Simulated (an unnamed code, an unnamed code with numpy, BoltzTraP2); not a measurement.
# RbCuF2 (invented, alpha-NaFeO2 type): band edges, effective masses and transport, part 3 of 4

Wanted: the gap, valleys, effective masses and constant-relaxation-time transport of RbCuF2 (invented, alpha-NaFeO2 type).

unnamed code; DFT LDA, scalar-relativistic, plane waves, PAW.

So far, gap on the ground-state mesh (eV): step 2 (a first look on a coarse mesh) 0.184; step 3 (rough relaxation) 0.263; step 4 (relaxation) 0.274; step 5 (tighter thresholds) 0.276; step 7 (curvature at the band edges) 0.276.

**8. Transport from the interpolated bands**

The bands are interpolated by star functions and summed on a fine mesh. With rigid bands and one relaxation time τ, the Seebeck coefficient is free of τ and the conductivities scale with it.

This step: DFT LDA, scalar-relativistic, plane waves, PAW (unnamed code with numpy post-processing).

Numbers from this step:

```
hole density-of-states mass at 300 K     : 13.7 m_e, all valleys
electron density-of-states mass at 300 K : 0.558 m_e, all valleys; rough where light
gap used                                 : 0.2761 eV
```

Rigid bands, constant relaxation time; rows that the mesh does not resolve are left out; y agrees with x. Transport, by row, the first 40 of 48 rows:

```
T (K)  doping (cm^-3, + holes)  mu - E_VBM (eV)  S x (uV/K)  S z (uV/K)  sigma/tau x (1/(Ω m s))  sigma/tau z (1/(Ω m s))  kappa_e/tau x (W/(m K s))  kappa_e/tau z (W/(m K s))  S² sigma/tau x (W/(m K² s))  S² sigma/tau z (W/(m K² s))  R_H, B along z (cm³/C)  Lorenz number (1e-8 V²/K²)  conductivity mass (m_e)  minority/majority carriers  mean S with tau ~ 1/DOS (uV/K)
  300                 -1.00e21           0.9075       -16.5       -16.1                  4.87e19                  3.93e19                    3.55e14                    2.86e14                      1.33e10                      1.02e10                -0.00624                        2.43                    0.618                    7.20e-16                            -7.9
  300                 -3.00e20           0.5667       -36.4       -36.4                  1.59e19                  1.30e19                    1.14e14                    9.23e13                      2.11e10                      1.72e10                 -0.0208                        2.38                    0.566                     1.30e-9                           -22.6
  300                 -1.00e20           0.4131       -74.2       -74.5                  5.43e18                  4.40e18                    3.64e13                    2.95e13                      2.99e10                      2.44e10                 -0.0624                        2.23                    0.554                     1.50e-6                           -51.9
  300                 -3.00e19           0.3287        -144      -144.4                  1.63e18                  1.32e18                    9.97e12                    8.05e12                      3.38e10                      2.75e10                  -0.208                        2.04                    0.554                     1.30e-4                          -111.1
  300                 -1.00e19           0.2837      -225.5      -226.5                  5.45e17                  4.39e17                    3.21e12                    2.54e12                      2.77e10                      2.25e10                  -0.622                        1.95                    0.554                      0.0022                          -186.4
  300                 -3.00e18           0.2473      -318.6      -322.9                  1.69e17                  1.35e17                    1.20e12                    7.82e11                      1.71e10                      1.41e10                   -2.01                        2.24                    0.553                       0.029                          -279.8
  300                 -1.00e18            0.222        -376      -398.2                  6.85e16                  5.42e16                    1.03e12                    3.59e11                       9.68e9                       8.59e9                   -4.86                        4.21                        -                        0.19                          -356.8
  300                 -1.00e17           0.2027      -363.9      -451.4                  3.52e16                  2.64e16                    1.47e12                    2.64e11                       4.66e9                       5.38e9                   -8.86                        11.1                        -                        0.83                          -418.3
  300                  1.00e17           0.1979      -340.7      -461.9                  3.03e16                  2.21e16                    1.66e12                    2.63e11                       3.52e9                       4.72e9                   -9.92                        14.4                        -                        0.83                          -433.6
  300                  1.00e18            0.179      -102.8      -472.7                  1.96e16                  1.12e16                    2.42e12                    3.40e11                       2.08e8                       2.50e9                   -10.9                        34.1                        -                         0.2                          -492.8
  300                  3.00e18           0.1554       383.8      -289.6                  2.13e16                  5.74e15                    2.24e12                    5.75e11                       3.14e9                       4.82e8                   -2.42                        34.8                        -                       0.032                            -553
  300                  1.00e19            0.125       574.9         289                  5.34e16                  6.06e15                    1.10e12                    5.44e11                      1.77e10                       5.06e8                   0.607                        8.09                     7.51                       0.003                          -471.7
  300                  3.00e19           0.0966         517       437.4                  1.55e17                  1.46e16                    1.00e12                    2.77e11                      4.15e10                       2.78e9                   0.276                        2.34                      7.8                     3.40e-4                            50.2
  300                  1.00e20            0.065       418.1       369.9                  5.14e17                  4.65e16                    2.44e12                    2.70e11                      8.98e10                       6.36e9                  0.0855                         1.6                     7.87                     3.00e-5                           311.8
  300                  3.00e20           0.0354       325.1       280.8                  1.52e18                  1.34e17                    7.09e12                    6.33e11                      1.61e11                      1.05e10                  0.0286                        1.55                     7.97                     3.10e-6                           267.4
  300                  1.00e21                0       225.7       186.2                  4.90e18                  3.91e17                    2.34e13                    2.03e12                      2.49e11                      1.36e10                 0.00856                         1.6                      8.3                     2.40e-7                           177.2
  600                 -1.00e21           0.9037       -32.9       -32.2                  4.85e19                  3.91e19                    6.93e14                    5.57e14                      5.25e10                      4.07e10                -0.00625                        2.38                    0.621                     1.00e-7                           -16.1
  600                 -3.00e20             0.56       -70.9       -70.9                  1.58e19                  1.29e19                    2.13e14                    1.73e14                      7.95e10                      6.46e10                 -0.0208                        2.24                     0.57                     2.60e-4                           -46.3
  600                 -1.00e20           0.4003      -129.6      -130.9                  5.49e18                  4.45e18                    7.11e13                    5.48e13                      9.23e10                      7.63e10                 -0.0612                        2.13                    0.557                       0.017                           -98.1
  600                 -3.00e19           0.3144      -185.4      -198.8                  2.15e18                  1.72e18                    4.12e13                    2.11e13                      7.39e10                      6.79e10                  -0.154                        2.87                        -                        0.23                          -164.3
  600                 -1.00e19           0.2853      -195.6      -229.1                  1.47e18                  1.14e18                    4.36e13                    1.50e13                      5.61e10                      6.00e10                   -0.22                        4.18                        -                        0.61                          -195.9
  600                 -3.00e18           0.2754        -194      -239.8                  1.28e18                  9.85e17                    4.63e13                    1.36e13                      4.83e10                      5.67e10                  -0.247                        4.98                        -                        0.87                          -207.7
  600                 -1.00e18           0.2726      -192.8      -242.8                  1.24e18                  9.44e17                    4.72e13                    1.32e13                      4.60e10                      5.57e10                  -0.255                        5.25                        -                        0.95                          -211.1
  600                 -1.00e17           0.2713      -192.1      -244.2                  1.22e18                  9.27e17                    4.76e13                    1.31e13                      4.49e10                      5.52e10                  -0.258                        5.37                        -                           1                          -212.6
  600                  1.00e17           0.2711      -191.9      -244.5                  1.21e18                  9.23e17                    4.77e13                    1.30e13                      4.47e10                      5.51e10                  -0.259                         5.4                        -                           1                            -213
  600                  1.00e18           0.2698      -191.2      -245.8                  1.19e18                  9.06e17                    4.82e13                    1.29e13                      4.36e10                      5.47e10                  -0.262                        5.53                        -                        0.95                          -214.5
  600                  3.00e18           0.2671      -189.2      -248.7                  1.15e18                  8.69e17                    4.92e13                    1.26e13                      4.12e10                      5.37e10                   -0.27                        5.83                        -                        0.87                          -217.9
  600                  1.00e19            0.258      -179.2      -258.2                  1.02e18                  7.54e17                    5.32e13                    1.18e13                      3.29e10                      5.03e10                  -0.294                        7.02                        -                        0.63                          -229.5
  600                  3.00e19           0.2355      -124.9        -279                  7.93e17                  5.25e17                    6.51e13                    1.08e13                      1.24e10                      4.09e10                  -0.334                        11.1                        -                        0.28                          -259.5
  600                  1.00e20           0.1875       140.6      -271.3                  6.68e17                  2.49e17                    7.71e13                    1.36e13                      1.32e10                      1.83e10                  -0.179                        17.7                        -                       0.048                          -324.9
  600                  3.00e20           0.1321       332.5       -25.6                  1.23e18                  1.60e17                    4.80e13                    1.87e13                      1.36e11                       1.05e8                  0.0012                        7.32                     9.76                      0.0059                          -371.1
  600                  1.00e21           0.0673       291.5       221.8                  3.70e18                  2.82e17                    3.77e13                    1.16e13                      3.14e11                      1.39e10                 0.00726                        1.89                       11                     5.20e-4                          -174.5
  900                 -1.00e21           0.8971         -49       -47.9                  4.81e19                  3.88e19                    1.00e15                    8.01e14                      1.16e11                      8.91e10                -0.00625                        2.31                    0.626                     7.00e-5                           -24.7
  900                 -3.00e20           0.5517       -99.4      -100.1                  1.60e19                  1.30e19                    3.17e14                    2.47e14                      1.58e11                      1.30e11                 -0.0204                        2.18                    0.575                        0.02                           -68.6
  900                 -1.00e20           0.4132      -140.9        -151                  7.34e18                  5.88e18                    1.85e14                    1.09e14                      1.46e11                      1.34e11                 -0.0445                        2.59                        -                        0.26                          -116.6
  900                 -3.00e19           0.3667      -150.6      -175.2                  5.30e18                  4.15e18                    1.82e14                    7.92e13                      1.20e11                      1.27e11                 -0.0605                        3.34                        -                        0.69                          -141.3
  900                 -1.00e19           0.3546      -150.9        -182                  4.85e18                  3.77e18                    1.86e14                    7.31e13                      1.10e11                      1.25e11                 -0.0654                        3.67                        -                        0.88                          -148.5
  900                 -3.00e18           0.3506      -150.7      -184.3                  4.71e18                  3.64e18                    1.88e14                    7.12e13                      1.07e11                      1.24e11                 -0.0671                         3.8                        -                        0.96                            -151
  900                 -1.00e18           0.3494      -150.6      -184.9                  4.67e18                  3.61e18                    1.88e14                    7.07e13                      1.06e11                      1.23e11                 -0.0676                        3.84                        -                        0.99                          -151.7
  900                 -1.00e17           0.3489      -150.6      -185.2                  4.65e18                  3.59e18                    1.88e14                    7.04e13                      1.05e11                      1.23e11                 -0.0678                        3.86                        -                           1                          -152.1
```

Mean of the diagonal. The Seebeck coefficient by p-type doping:

```
p-type doping (cm^-3)  300 K (μV/K)  600 K (μV/K)  900 K (μV/K)
               1.0e17          -381          -209          -162
               1.0e18          -226          -209          -162
               3.0e18           159          -209          -162
               1.0e19           480          -206          -163
               3.0e19           490          -176          -163
               1.0e20           402           3.3          -155
               3.0e20           310           213         -82.5
               1.0e21           212           268          97.9
```

The density of states has structure finer than the step of the table below, so its rows give means over 0.1 eV, whole bins alone (the curve runs from -1.5 to 1.76 eV). Peaks (eV: height): -1.20: 11.4, -1.00: 22.0, -0.82: 26.1, -0.40: 18.9, -0.16: 14.8.

The density of states by energy, zero at the valence-band maximum; means over each step:

```
energy (eV)  density of states (states/eV/cell)
       -1.4                               0.213
       -1.3                                5.27
       -1.2                                10.5
       -1.1                                4.47
       -1.0                                15.4
       -0.9                                12.8
       -0.8                                11.3
       -0.7                                   0
       -0.6                                   0
       -0.5                               0.600
       -0.4                                12.0
       -0.3                                7.37
       -0.2                                11.1
       -0.1                                7.43
        0.0                                1.55
        0.1                                   0
        0.2                                   0
        0.3                              0.0221
        0.4                              0.0559
        0.5                              0.0768
        0.6                              0.0932
        0.7                               0.110
        0.8                               0.127
        0.9                               0.145
        1.0                               0.160
        1.1                               0.180
        1.2                               0.199
        1.3                               0.221
        1.4                               0.243
        1.5                               0.271
        1.6                               0.302
        1.7                               0.340
```

The hot, lightly doped rows show conduction by both carriers. Its onset is set by the gap, which a semilocal level does not get right.

Settings: bands on 18×18×18 points, 3239 star functions (5 a point), sums on 120×120×120; no shift of the gap.

The thermal density-of-states mass of electrons, 0.56 mₑ, agrees with 0.56 mₑ from the curvature and the valley count.

Wall times in the study that this comes from, which may hold more runs than are used here (unnamed code, LDA, RbCuF2, 4 atoms, cutoff 420 eV), all on 2 threads of Arm Neoverse V2, shared host:

| run | k-mesh | dense mesh | runs | wall time |
| --- | --- | --- | --- | --- |
| SCF | 6×6×6 | – | 1 | 1.4 s |
| cell relaxation | 6×6×6 | – | 1 | 8.7 s |
| cell relaxation | 12×12×12 | – | 2 | 25 to 32 s each |
| SCF, dense-mesh levels and bands, from a saved state | 12×12×12 | 18×18×18 | 1 | 21 s |
| SCF and states at listed k-points, from a saved state | 12×12×12 | – | 1 | 8.6 s |

(Part 3 of 4 ends here.)

[Launcher and loader lines and one remark on files are left out of these logs.]

[Logs are printed without paths, hosts, clocks, repeated set-up lines and the standing remarks that a program may print on its own settings, such as how far it seeks lower states.]

[Hosts, paths, dates, database ids (printed as entryN), source tags and the programs' standing remarks are cut or masked in the printed files.]
